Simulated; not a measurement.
```cif
data_pbse
_symmetry_space_group_name_H-M 'P 1'
_symmetry_Int_Tables_number 1
_cell_length_a 4.2793
_cell_length_b 4.2793
_cell_length_c 29.9200
_cell_angle_alpha 90.000
_cell_angle_beta 90.000
_cell_angle_gamma 90.000
_cell_volume 547.91
loop_
_atom_site_label
_atom_site_type_symbol
_atom_site_fract_x
_atom_site_fract_y
_atom_site_fract_z
_atom_site_occupancy
Pb1 Pb 0.00000 0.00000 0.22263 1
Pb2 Pb 0.50000 0.50000 0.31413 1
Se3 Se 0.50000 0.50000 0.22147 1
Se4 Se 0.00000 0.00000 0.31530 1
_calc_subject 'PbSe(001) slab, 2 layers: phonons and vibrational spectra'
_calc_method 'DFT LDA, scalar-relativistic, plane waves, PAW; PAW set soft_1'
_calc_program 'unnamed code'
_calc_settings_of_one_run 'cutoff 420 eV, 8×8×1 k-mesh, 4×4×1 q-mesh, fixed occupations, PAW set soft 1'
_calc_cost '7 runs, 12 min in all on 8 threads of Arm Neoverse V1, shared host (the runs of this entry)'
_calc_notes 'Values taken over the cell’s volume include its vacuum. The program’s warnings: phonon interpolation lacks dipole term and symmetry narrowed by fft grid. In a sheet or slab the interpolated bending branch near Γ is rough, since the rotational sum rule isn’t imposed. The interpolation holds no dipole term, so the longitudinal optical branches lack the steep rise from Γ that a polar sheet shows. Spin-orbit coupling is left out, which can matter for the heavy elements here. The PAW files were made for PBE and serve the other functionals too. The starting cell was built on a prototype and not taken from a measurement. These are harmonic frequencies at zero temperature: anharmonic shifts, linewidths and thermal expansion are left out.'
_calc_space_group_after_relaxation_within_0p01_a 'P4/nmm'
_calc_area_per_atom '4.58 Å²'
_calc_gap_on_the_k_mesh '1.40 eV'
_calc_highest_optical_mode_at_the_zone_centre_no_lo_to_term '173 cm⁻¹'
_calc_lowest_optical_zone_centre_mode '37.1 cm⁻¹'
_calc_largest_born_charge_third_of_the_trace '3.54 e'
_calc_lowest_mode_on_the_q_mesh_acoustic_modes_at_gamma_apart '18.3 cm⁻¹'
_calc_highest_frequency_on_the_path_or_at_a_solved_wavevector '173 cm⁻¹'
_calc_zero_point_energy_per_atom '16.4 meV'
_calc_heat_capacity_at_300_k '24.5 J/(mol atoms K)'
_calc_vibrational_entropy_at_300_k '50.9 J/(mol atoms K)'
_calc_imaginary_modes_on_the_4x4x1_q_mesh 'none'
```

[Logs are printed without paths, hosts, clocks, repeated set-up lines and the standing remarks that a program may print on its own settings, such as how far it seeks lower states.]

[Hosts, paths, dates, database ids (printed as entryN), source tags and the programs' standing remarks are cut or masked in the printed files.]
